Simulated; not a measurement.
Computed results, one entry a study.

**Gaps and forces of twisted h-SiC/h-AlN monolayer on bilayer, 27.80° (78 atoms) up the ladder of functionals**

The cell holds 78 atoms: 26 Si, 26 C, 13 Al and 13 N. Cell: a = 11.231 Å, b = 11.231 Å, c = 18.580 Å, α = 90.0°, β = 90.0°, γ = 120.0°. It derives from SiC and AlN. h-SiC (a = 3.1 A) under h-AlN (a = 3.13 A), monolayer on bilayer, commensurate cell of 13 unit cells a layer, twist 27.80 deg, both strained to the mean lattice constant; facing atoms 3.19, 3.39 A apart; 12 A of vacuum; flat layers, displaced by a Gaussian of 0.01 A. Regions: layer 1, 26 atoms (13 Si and 13 C); layer 2, 26 atoms (13 Si and 13 C); layer 3, 26 atoms (13 Al and 13 N). Vacuum lies along c.

```
method                                           : Kohn-Sham DFT, PBE+D4, PAW (set soft_2), plane waves (and 6 further levels or steps)
program                                          : unnamed code
settings of one run                              : cutoff 420 eV, 1×1×1 k-mesh, fixed occupations, threads 4, repeats 1×1×1, PAW set soft 2
cost                                             : 9 runs, 14 min in all on 4 threads of Arm Neoverse V1, shared host (the runs of this entry)
notes                                            : One k-point samples the zone, so gaps and level spacings can miss the band edges. The program’s warnings: dispersion switch in reach and xc potential rough in thin density. The geometry was built by rule, was displaced at random and isn’t relaxed at this level: its force components are 0.33 eV/Å r.m.s. Only the Γ point is sampled, in a cell whose shortest periodic width is 10 Å.
free energy per atom                             : -449.4848 eV/atom
r.m.s. force component                           : 0.3323 eV/Å
spacing of highest filled and lowest empty level : 2.078 eV
wall time of the 7 DFT runs                      : 14 min
```

In order of size, the gap is 2.04 eV (LDA), 2.05 eV (PBEsol), 2.08 eV (PBE), 2.35 eV (r2SCAN), 2.92 eV (HSE06), 3.39 eV (B3LYP) and 3.65 eV (PBE0). The change to functional LDA (no dispersion) moves the forces by 34 meV/Å r.m.s. (10 %). Left aside here: functional HSE06+D4 (16 meV/Å), functional r2SCAN+D4 (500 eV) (45 meV/Å), functional PBE0+D4 (16 meV/Å), functional PBEsol+D4 (19 meV/Å) and functional B3LYP+D4 (55 meV/Å).

[Logs are printed without paths, hosts, clocks, repeated set-up lines and the standing remarks that a program may print on its own settings, such as how far it seeks lower states.]

[Hosts, paths, dates, database ids (printed as entryN), source tags and the programs' standing remarks are cut or masked in the printed files.]
